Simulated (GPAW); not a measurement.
## Fe K ELNES/XANES of FeNi (Tetrataenite, P4/mmm) from DFT

Aim: the near-edge shape at the Fe K edge of FeNi (Tetrataenite, P4/mmm), and what the core hole does to it.

Calculated with GPAW 26.7.0; X-ray absorption from dipole matrix elements to empty bands, plane-wave PAW LDA.

## Step 1: The starting structure

The structure is tetragonal, space group P4/mmm (No. 123). Conventional cell: a = 2.533 Å, b = 2.533 Å, c = 3.582 Å, α = 90.00°, β = 90.00°, γ = 90.00°. Ni has 8 Fe at 2.53 Å and 4 Ni at 2.53 Å nearest. Nearest to Fe lie 8 Ni at 2.53 Å and 4 Fe at 2.53 Å. Farther neighbours are not listed.

Structure file:

```xyz
2
Lattice="2.5330 0.0000 0.0000 0.0000 2.5330 0.0000 0.0000 0.0000 3.5820" Properties=species:S:1:pos:R:3 pbc="T T T"
Ni    1.2665    1.2665    1.7910
Fe    0.0000    0.0000    0.0000
```

## Step 2: The field without a hole

The ground state comes first: it tells whether the system has a gap, which decides how the excited electron is treated.

The input, scf.py:

```python
import numpy as np
from ase import Atoms
from ase.parallel import parprint, paropen
from gpaw import GPAW, PW, FermiDirac, Mixer, MixerDif, setup_paths
from gpaw.test import gen
setup_paths.insert(0, '.')
gen('Fe', name='nch1s', xcname='LDA', corehole=(1, 0, 0), write_xml=True)
from gpaw.mpi import world
world.barrier()

atoms = Atoms('NiFe',
    cell=[[2.533, 0, 0],
     [0, 2.533, 0],
     [0, 0, 3.582]],
    scaled_positions=[[0.5, 0.5, 0.5],
     [0, 0, 0]],
    magmoms=[2.0, 4.0],
    pbc=True)
atoms.calc = calc = GPAW(legacy_gpaw=True, mode=PW(430), xc='LDA', setups={1: 'nch1s'},
    kpts={'size': (10, 10, 7), 'gamma': True}, occupations=FermiDirac(0.05),
    charge=0, mixer=MixerDif(0.05, 8, 50), maxiter=150,
    convergence={'density': 0.0001}, txt='scf.txt')
energy = atoms.get_potential_energy() + calc.get_reference_energy()
ef = calc.get_fermi_level()
out = dict(energy=energy, fermi=ef, forces=atoms.get_forces().tolist(), magmoms=atoms.get_magnetic_moments().tolist())
parprint(f'all-electron energy {energy:.4f} eV, Fermi level {ef:.4f} eV')
ev = np.array([[calc.get_eigenvalues(k, s) for k in range(len(calc.get_ibz_k_points()))] for s in range(calc.get_number_of_spins())])
out['homo'], out['lumo'], out['counts'] = ev[ev < ef].max(), ev[ev > ef].min(), sorted(set((ev < ef).sum((0, 2)).tolist()))
out['filled'] = (ev[:, 0] < ef).sum(1).tolist()
import json
with paropen('out.json', 'w') as f:
    json.dump(out, f)
```

The run is started by

```
$ OMP_NUM_THREADS=1 mpirun -n 4 gpaw python scf.py
```

Numbers of over 12 decimals in the logs are rounded to 6 here.

Output:

```text
Input parameters:
  convergence: {density: 0.0001}
  kpts: {gamma: True,
         size: (10, 10, 7)}
  maxiter: 150
  mixer: {backend: pulay,
          beta: 0.05,
          method: difference,
          nmaxold: 8,
          weight: 50}
  mode: {ecut: 430.0,
         name: pw}
  occupations: {fixmagmom: False,
                name: fermi-dirac,
                width: 0.05}
  setups: {1: nch1s}

Initialize ...

[... PAW data sets ...]

Reference energy: -75858.535238  # eV

Spin-polarized calculation.
Initial magnetic moment: 6.000000

[... convergence settings ...]
Symmetries present (total): 16
  [... symmetry matrices ...]

700 k-points: 10 x 10 x 7 Monkhorst-Pack grid + [1/20,1/20,0.000000]
84 k-points in the irreducible part of the Brillouin zone
       k-points in crystal coordinates                weights
   0:     0.00000000    0.00000000    0.00000000          1/700
   1:     0.00000000    0.00000000    0.14285714          2/700
   2:     0.00000000    0.00000000    0.28571429          2/700
   3:     0.00000000    0.00000000    0.42857143          2/700
   4:     0.10000000    0.00000000    0.00000000          4/700
   5:     0.10000000    0.00000000    0.14285714          8/700
   6:     0.10000000    0.00000000    0.28571429          8/700
   7:     0.10000000    0.00000000    0.42857143          8/700
   8:     0.10000000    0.10000000    0.00000000          4/700
   9:     0.10000000    0.10000000    0.14285714          8/700
          ...
  83:     0.50000000    0.50000000    0.42857143          2/700

Wave functions: Plane wave expansion
  Cutoff energy: 430.000 eV
  Number of coefficients (min, max): 444, 481
  Pulay-stress correction: 0.000000 eV/Ang^3 (de/decut=0.000000)
  Using FFTW library
  Wavefunction extrapolation:
    Improved wavefunction reuse through dual PAW basis

Occupation numbers: Fermi-Dirac:
  width: 0.0500  # eV

Eigensolver
   Davidson(niter=2)

Densities:
  Coarse grid: 14*14*18 grid
  Fine grid: 28*28*36 grid
  Total Charge: 0.000000

Density mixing:
  Method: difference
  Backend: pulay
  Linear mixing parameter: 0.05
  old densities: 8
  Width of damping distribution: 1.1
  Damping of long wavelength oscillations: 50

[... Hamiltonian set-up ...]
Number of atoms: 2
Number of atomic orbitals: 21
Number of bands in calculation: 21
Number of valence electrons: 24
Bands to converge: occupied

... initialized

Initializing position-dependent things.

Density initialized from atomic densities
Creating initial wave functions:
  21 bands from LCAO basis set

Positions:
   0 Ni     1.266500    1.266500    1.791000    ( 0.0000,  0.0000,  2.0000)
   1 Fe     0.000000    0.000000    0.000000    ( 0.0000,  0.0000,  4.0000)

Unit cell:
           periodic     x           y           z      points  spacing
  1. axis:    yes    2.533000    0.000000    0.000000    14     0.1809
  2. axis:    yes    0.000000    2.533000    0.000000    14     0.1809
  3. axis:    yes    0.000000    0.000000    3.582000    18     0.1990

  Lengths:   2.533000   2.533000   3.582000
  Angles:   90.000000  90.000000  90.000000

Effective grid spacing dv^(1/3) = 0.1868

iter:   1   -17.879202                   +6.0072
iter:   2   -18.254738   -0.80  -1.74    +4.4434
iter:   3   -18.370990   -1.51  -1.77    +3.2757
iter:   4   -18.384011   -2.17  -1.84    +3.2681
iter:   5   -19.518966   -1.56  -1.86    +3.2592
iter:   6   -18.600819   -1.94  -1.74    +3.2541
iter:   7   -18.491297   -2.05  -1.84    +3.2745
iter:   8   -18.434047   -3.10  -2.38    +3.2464
iter:   9   -18.434856   -3.35  -2.90    +3.2560
iter:  10   -18.430742c  -4.24  -2.65    +3.2575
iter:  11   -18.430618c  -4.39  -3.11    +3.2619
iter:  12   -18.430959c  -4.42  -3.38    +3.2624
iter:  13   -18.430286c  -4.98  -3.30    +3.2624
iter:  14   -18.430277c  -6.71  -4.53c   +3.2628
iter:  15   -18.430254c  -6.51  -4.51c   +3.2639
iter:  16   -18.430285c  -6.92  -4.10c   +3.2633
iter:  17   -18.430321c  -6.44  -4.19c   +3.2629
iter:  18   -18.430325c  -7.24  -4.56c   +3.2632
iter:  19   -18.430324c  -8.69c -4.58c   +3.2633

Converged after 19 iterations.

Dipole moment: (-0.000000, -0.000000, -0.000000) |e|*Ang

Total magnetic moment: (0.000000, 0.000000, 3.263265)
Local magnetic moments:
   0 Ni ( 0.000000,  0.000000,  0.683028)
   1 Fe ( 0.000000,  0.000000,  2.584887)

Energy contributions relative to reference atoms: (reference = -75858.535238)

Kinetic:         +8.267456
Potential:       -6.037924
External:        +0.000000
XC:             -20.869214
Entropy (-ST):   -0.008567
Local:           +0.213640
SIC:             +0.000000
--------------------------
Free energy:    -18.434608
Extrapolated:   -18.430324

Spin contamination: 0.102914 electrons
Showing only first 2 kpts
                      Up                     Down
 Kpt  Band  Eigenvalues  Occupancy  Eigenvalues  Occupancy
  0    10      7.28508    1.00000      8.93467    0.00286
  0    11      8.05534    0.99999     10.28215    0.00000
  0    12      8.26444    0.99948     10.28215    0.00000
  0    13      8.26444    0.99948     10.51934    0.00000

  1    10      7.32212    1.00000      8.73962    0.12439
  1    11      8.01630    1.00000     10.13934    0.00000
  1    12      8.12124    0.99997     10.13934    0.00000
  1    13      8.12124    0.99997     10.25594    0.00000

Fermi level: 8.64204

No gap
No difference between direct/indirect transitions

Forces in eV/Ang:
  0 Ni   -0.00000    0.00000    0.00000
  1 Fe   -0.00000    0.00000    0.00000
Scalar-relativistic atomic LDA calculation for Fe (Iron, Z=26)
Core hole in 1s state (1s occupation: 2.0)
600 radial gridpoints.
|------------------------------------------------|
|------------------------------------------------|
[... the atom generator's iteration count ...]

Energy contributions:
-------------------------
Kinetic:    +1284.264080
XC:           -53.235167
Potential:  -2501.009771
-------------------------
Total:      -1269.980858

state      eigenvalue         ekin         rmax
-----------------------------------------------
1s^2.0 :  -256.537163   333.052433        0.038
2s^2.0 :   -30.049693    60.753742        0.223
2p^6.0 :   -25.651450    59.336601        0.180
3s^2.0 :    -3.435663    13.232265        0.701
3p^6.0 :    -2.202535    11.546501        0.712
3d^6.0 :    -0.284898     7.086297        0.707
4s^2.0 :    -0.201423     1.185406        2.391
4p^0.0 :    -0.052601     0.544936        3.296
-----------------------------------------------
(units: Bohr and Hartree)

Generating PAW setup
Kinetic energy of the core from tauc = 1248.722333274889
Cutoffs:
rc(s)=2.200
rc(p)=2.000
rc(d)=2.000
rc(vbar)=1.800
rc(comp)=2.000
rc(nct)=2.200

Kinetic energy of the core states: 1239.375486
Charge: 0.0
Core electrons: 18.0
Valence electrons: 8.0
Pseudo-core charge: 0.898909
Shape function alpha=2.500
Pseudo-electron charge 4.996357
state    eigenvalue         norm
--------------------------------
4s(2) :    -0.201423     1.027602
*s    :     0.798577
4p(0) :    -0.052601     0.991270
*p    :     0.947399
3d(6) :    -0.284898     0.340374
*d    :     0.715102
--------------------------------

Diagonalizing with gridspacing h=0.050

state   all-electron     PAW
-------------------------------
4s:      -0.201423    -0.201507
4p:      -0.052601    -0.052622
3d:      -0.284898    -0.285412
*f:                    0.070434
-------------------------------
all-electron energy -75876.9656 eV, Fermi level 8.6420 eV
```

Run time: 26 s. Hardware: 4 MPI ranks of Arm Neoverse N1, shared host; peak memory 0.2 GiB.

The mesh shows no gap, so the system is treated as a metal and the core electron is put at the Fermi level (neutral cell).

Site moments (μB): 0.68, 2.58.

## Step 3: Spectrum without a core hole, Fe atom 2

This cheap baseline ignores the attraction of the hole: it shows the absorber's empty states as they are in the ground state. The data set with a hole of occupation 0 only carries the core orbital.

The absorber has 8 Ni at 2.53 Å and 4 Fe at 2.53 Å (cuboctahedral, site symmetry 4/mmm).

The input, xas.py:

```python
import numpy as np
from ase import Atoms
from ase.parallel import parprint, paropen
from gpaw import GPAW, PW, FermiDirac, Mixer, MixerDif, setup_paths
from gpaw.test import gen
setup_paths.insert(0, '.')
gen('Fe', name='nch1s', xcname='LDA', corehole=(1, 0, 0), write_xml=True)
from gpaw.mpi import world
world.barrier()

atoms = Atoms('NiFe',
    cell=[[2.533, 0, 0],
     [0, 2.533, 0],
     [0, 0, 3.582]],
    scaled_positions=[[0.5, 0.5, 0.5],
     [0, 0, 0]],
    magmoms=[2.0, 4.0],
    pbc=True)
atoms.calc = calc = GPAW(legacy_gpaw=True, mode=PW(430), xc='LDA', setups={1: 'nch1s'},
    kpts={'size': (13, 13, 10), 'gamma': True}, occupations=FermiDirac(0.1),
    charge=0, mixer=MixerDif(0.05, 8, 50), maxiter=150,
    convergence={'density': 0.0001}, txt='scf.txt')
energy = atoms.get_potential_energy() + calc.get_reference_energy()
ef = calc.get_fermi_level()
out = dict(energy=energy, fermi=ef, forces=atoms.get_forces().tolist(), magmoms=atoms.get_magnetic_moments().tolist())
parprint(f'all-electron energy {energy:.4f} eV, Fermi level {ef:.4f} eV')
ev = np.array([[calc.get_eigenvalues(k, s) for k in range(len(calc.get_ibz_k_points()))] for s in range(calc.get_number_of_spins())])
out['homo'], out['lumo'], out['counts'] = ev[ev < ef].max(), ev[ev > ef].min(), sorted(set((ev < ef).sum((0, 2)).tolist()))
out['filled'] = (ev[:, 0] < ef).sum(1).tolist()

from ase.units import Ha
from gpaw.xas import dipole_matrix_elements
nb = int(calc.get_number_of_electrons() / 2) + 27
top = nb
nscf = calc.fixed_density(kpts={'size': (7, 7, 5), 'gamma': True},
    convergence={'eigenstates': 1.0}, txt='nscf.txt')
nscf.diagonalize_full_hamiltonian(nbands=nb)
cell = atoms.cell.array
ops = [cell.T @ U.T @ np.linalg.inv(cell.T) for U in nscf.wfs.kd.symmetry.op_scc]
E = np.arange(-25, 34, 0.1)
fwhm = np.interp(E, [4, 25], [1.25, 3.5])
Y, X, zero, highest = 0, 0, 1e9, 1e9
for spin in range(nscf.get_number_of_spins()):
    wfs = nscf.wfs
    A = dipole_matrix_elements(wfs.setups[1])
    eps = np.zeros((wfs.kd.nibzkpts, nb))
    d = np.zeros((3, A.shape[1], wfs.kd.nibzkpts, nb), complex)
    for kpt in wfs.kpt_u:
        if kpt.s == spin and 1 in kpt.P_ani:
            eps[kpt.k] = kpt.eps_n * Ha
            d[:, :, kpt.k] = (kpt.weight * wfs.nspins / 2) ** 0.5 * np.inner(A, kpt.P_ani[1])
    world.sum(eps)
    world.sum(d)
    T = np.einsum('amkn,bmkn->abkn', d, d.conj()).real
    T = sum(np.einsum('ai,ijkn,bj->abkn', R, T, R) for R in ops) / len(ops)
    empty = eps > ef
    zero, highest = min(zero, eps[empty].min()), min(highest, eps[:, top - 1].min())
    lines = [(eps, T, empty)] if spin == 0 else lines + [(eps, T, empty)]
for eps, T, empty in lines:
    f = np.einsum('aakn->akn', T).reshape(3, -1)
    x = eps.ravel() - zero
    w = np.interp(x, E, fwhm) / 2.35482
    g = np.exp(-0.5 * ((E[:, None] - x) / w) ** 2) / (w * (2 * np.pi) ** 0.5)
    Y = Y + (f * empty.ravel()) @ g.T
    X = X + (f * ~empty.ravel()) @ g.T
out.update(E=E.round(2).tolist(), xas=Y.tolist(), xes=X.tolist(), zero=zero, valid=highest - zero, nk=len(eps), nb=nb)
for i in range(0, len(E), 10):
    parprint(f'{E[i]:7.2f}', *(f'{v:10.3e}' for v in Y[:, i]))
import json
with paropen('out.json', 'w') as f:
    json.dump(out, f)
```

The run is started by

```
$ OMP_NUM_THREADS=1 mpirun -n 4 gpaw python xas.py
```

Output:

```text
Input parameters:
  convergence: {density: 0.0001}
  kpts: {gamma: True,
         size: (13, 13, 10)}
  maxiter: 150
  mixer: {backend: pulay,
          beta: 0.05,
          method: difference,
          nmaxold: 8,
          weight: 50}
  mode: {ecut: 430.0,
         name: pw}
  occupations: {fixmagmom: False,
                name: fermi-dirac,
                width: 0.1}
  setups: {1: nch1s}

Initialize ...

[...]
4s:      -0.201423    -0.201507
4p:      -0.052601    -0.052622
3d:      -0.284898    -0.285412
*f:                    0.070434
-------------------------------
all-electron energy -75876.9628 eV, Fermi level 8.6333 eV
 -25.00 7.272e-254 7.272e-254 1.440e-253
 -24.00 4.195e-244 4.195e-244 8.171e-244
 -23.00 1.541e-234 1.541e-234 2.950e-234
 -22.00 3.609e-225 3.609e-225 6.778e-225
[...]
32.00  5.056e-07  5.056e-07  5.629e-07
  33.00  5.167e-07  5.167e-07  5.443e-07
[key lines of the parts left out:]
Converged after 30 iterations.
Dipole moment: (-0.000000, 0.000000, -0.000000) |e|*Ang
Free energy:    -18.452477
Fermi level: 8.63330
```

It took 74 s on 4 MPI ranks; peak memory 0.25 GiB; 5 min of CPU time.

The Fe K spectrum, Fe atom 2, no core hole (energy from the lowest empty level; intensity scaled to a mean of 1 over the first 20 eV; polarised curves are means over the symmetry-equivalent atoms):

```csv
E (eV),isotropic,ε ⊥ c,ε ∥ c
-2.0,0.00,0.00,0.00
-1.5,0.00,0.00,0.00
-1.0,0.00,0.01,0.00
-0.5,0.03,0.03,0.02
0.0,0.08,0.09,0.06
0.5,0.14,0.15,0.11
1.0,0.17,0.19,0.14
1.5,0.19,0.20,0.17
2.0,0.22,0.23,0.21
2.5,0.24,0.24,0.23
3.0,0.23,0.23,0.24
3.5,0.26,0.25,0.28
4.0,0.29,0.28,0.31
4.5,0.25,0.24,0.28
5.0,0.19,0.18,0.22
5.5,0.16,0.15,0.18
6.0,0.19,0.19,0.20
6.5,0.32,0.32,0.34
7.0,0.63,0.59,0.71
7.5,1.38,1.28,1.60
8.0,2.68,2.53,2.98
8.5,3.79,3.73,3.92
9.0,3.77,3.85,3.62
9.5,3.06,3.16,2.85
10.0,2.87,2.90,2.82
10.5,3.31,3.30,3.34
11.0,3.40,3.42,3.35
11.5,2.64,2.71,2.50
12.0,1.56,1.63,1.42
12.5,0.80,0.83,0.73
13.0,0.49,0.49,0.49
13.5,0.44,0.42,0.48
14.0,0.48,0.46,0.52
14.5,0.52,0.51,0.54
15.0,0.54,0.54,0.54
15.5,0.54,0.55,0.52
16.0,0.52,0.54,0.50
16.5,0.51,0.52,0.50
17.0,0.50,0.50,0.51
17.5,0.50,0.49,0.51
18.0,0.49,0.47,0.51
18.5,0.46,0.45,0.49
19.0,0.44,0.42,0.46
19.5,0.41,0.40,0.43
20.0,0.40,0.39,0.40
20.5,0.39,0.40,0.39
21.0,0.41,0.42,0.39
21.5,0.43,0.44,0.40
22.0,0.46,0.47,0.43
22.5,0.49,0.50,0.48
23.0,0.52,0.52,0.52
23.5,0.55,0.54,0.57
24.0,0.57,0.55,0.60
24.5,0.58,0.56,0.61
25.0,0.57,0.55,0.61
25.5,0.56,0.54,0.59
26.0,0.54,0.52,0.56
26.5,0.52,0.51,0.52
27.0,0.50,0.50,0.49
27.5,0.49,0.50,0.47
28.0,0.48,0.50,0.46
28.5,0.48,0.49,0.45
29.0,0.47,0.49,0.45
29.5,0.47,0.48,0.45
30.0,0.46,0.46,0.45
30.5,0.44,0.44,0.45
31.0,0.43,0.42,0.45
31.5,0.42,0.41,0.45
32.0,0.42,0.40,0.45
```

Main maxima below 30 eV (height): 4.0 eV (0.29), 8.7 eV (3.93), 10.8 eV (3.46), 15.2 eV (0.54) and 24.5 eV (0.58). A K edge sees empty p states. The first eV above the zero hold little dipole weight, as the lowest empty bands are of d character; the main edge, of 4p character, rises through 0.6 near 7 eV above the zero.

The same matrix elements for filled bands give the Fe K emission of Fe atom 2 (ground-state approximation; energy from the lowest empty level, largest value 1):

```csv
E (eV),emission
-24.00,0.00
-23.25,0.00
-22.50,0.00
-21.75,0.00
-21.00,0.00
-20.25,0.00
-19.50,0.00
-18.75,0.00
-18.00,0.00
-17.25,0.00
-16.50,0.00
-15.75,0.00
-15.00,0.00
-14.25,0.00
-13.50,0.00
-12.75,0.00
-12.00,0.00
-11.25,0.00
-10.50,0.00
-9.75,0.00
-9.00,0.00
-8.25,0.02
-7.50,0.06
-6.75,0.15
-6.00,0.23
-5.25,0.37
-4.50,0.55
-3.75,0.70
-3.00,0.93
-2.25,0.97
-1.50,0.77
-0.75,0.50
0.00,0.20
0.75,0.03
1.50,0.00
2.25,0.00
3.00,0.00
```

Emission maxima: -2.6 eV (1.00).

## Step 4: Supercell without a hole, the energy reference

The photon energy needs a difference of total energies, so the cell and mesh of the coming hole run are first run without a hole.

Changes to scf.py since step 2:

```diff
@@ -10,12 +10,30 @@
 
-atoms = Atoms('NiFe',
-    cell=[[2.533, 0, 0],
-     [0, 2.533, 0],
-     [0, 0, 3.582]],
-    scaled_positions=[[0.5, 0.5, 0.5],
-     [0, 0, 0]],
-    magmoms=[2.0, 4.0],
+atoms = Atoms('Ni10Fe10',
+    cell=[[-2.533, -5.066, -3.582],
+     [2.533, 5.066, -3.582],
+     [5.066, -2.533, -3.582]],
+    scaled_positions=[[0.55, 0.85, 0.1],
+     [0.05, 0.35, 0.1],
+     [0.15, 0.05, 0.3],
+     [0.75, 0.25, 0.5],
+     [0.85, 0.95, 0.7],
+     [0.25, 0.75, 0.5],
+     [0.65, 0.55, 0.3],
+     [0.35, 0.45, 0.7],
+     [0.95, 0.65, 0.9],
+     [0.45, 0.15, 0.9],
+     [0, 0, 0],
+     [0.5, 0.5, 0],
+     [0.6, 0.2, 0.2],
+     [0.2, 0.4, 0.4],
+     [0.3, 0.1, 0.6],
+     [0.7, 0.9, 0.4],
+     [0.1, 0.7, 0.2],
+     [0.8, 0.6, 0.6],
+     [0.4, 0.8, 0.8],
+     [0.9, 0.3, 0.8]],
+    magmoms=[2.0, 2.0, 2.0, 2.0, 2.0, 2.0, 2.0, 2.0, 2.0, 2.0, 4.0, 4.0, 4.0, 4.0, 4.0, 4.0, 4.0, 4.0, 4.0, 4.0],
     pbc=True)
-atoms.calc = calc = GPAW(legacy_gpaw=True, mode=PW(430), xc='LDA', setups={1: 'nch1s'},
-    kpts={'size': (10, 10, 7), 'gamma': True}, occupations=FermiDirac(0.05),
+atoms.calc = calc = GPAW(legacy_gpaw=True, mode=PW(430), xc='LDA', setups={10: 'nch1s'},
+    kpts={'size': (3, 3, 3), 'gamma': True}, occupations=FermiDirac(0.1),
     charge=0, mixer=MixerDif(0.05, 8, 50), maxiter=150,
```

The run is started by

```
$ OMP_NUM_THREADS=1 mpirun -n 4 gpaw python scf.py
```

Output:

```text
Input parameters:
  convergence: {density: 0.0001}
  kpts: {gamma: True,
         size: (3, 3, 3)}
  maxiter: 150
  mixer: {backend: pulay,
          beta: 0.05,
          method: difference,
          nmaxold: 8,
          weight: 50}
  mode: {ecut: 430.0,
         name: pw}
  occupations: {fixmagmom: False,
                name: fermi-dirac,
                width: 0.1}
  setups: {10: nch1s}

Initialize ...

[...]
*s    :     0.798577
4p(0) :    -0.052601     0.991270
*p    :     0.947399
3d(6) :    -0.284898     0.340374
*d    :     0.715102
--------------------------------

Diagonalizing with gridspacing h=0.050

state   all-electron     PAW
-------------------------------
4s:      -0.201423    -0.201507
4p:      -0.052601    -0.052622
3d:      -0.284898    -0.285412
*f:                    0.070434
-------------------------------
all-electron energy -758769.5790 eV, Fermi level 8.6342 eV
[key lines of the parts left out:]
Converged after 48 iterations.
Dipole moment: (-0.000000, 0.000000, 0.000000) |e|*Ang
Free energy:   -184.494675
Fermi level: 8.63422
```

Elapsed: 13 min, on 4 MPI ranks; peak memory 0.51 GiB.

Reference energy: -758769.579 eV with the cores included.

[end of part 1 of 3]

[Banner, clock and machine lines of the logs are left out without a mark of their own.]

[Logs are printed without paths, hosts, clocks, repeated set-up lines and the standing remarks that a program may print on its own settings, such as how far it seeks lower states.]

[Hosts, paths, dates, database ids (printed as entryN), source tags and the programs' standing remarks are cut or masked in the printed files.]

[Lists of maxima count a maximum above −3 eV only where it reaches 4 % of the highest in the window and stands out from its surroundings by 2 % of it (1.5 % where it reaches 55 %); shoulders and weaker maxima are passed over, and of the rest the first, up to two pre-edge ones and the few strongest are named.]
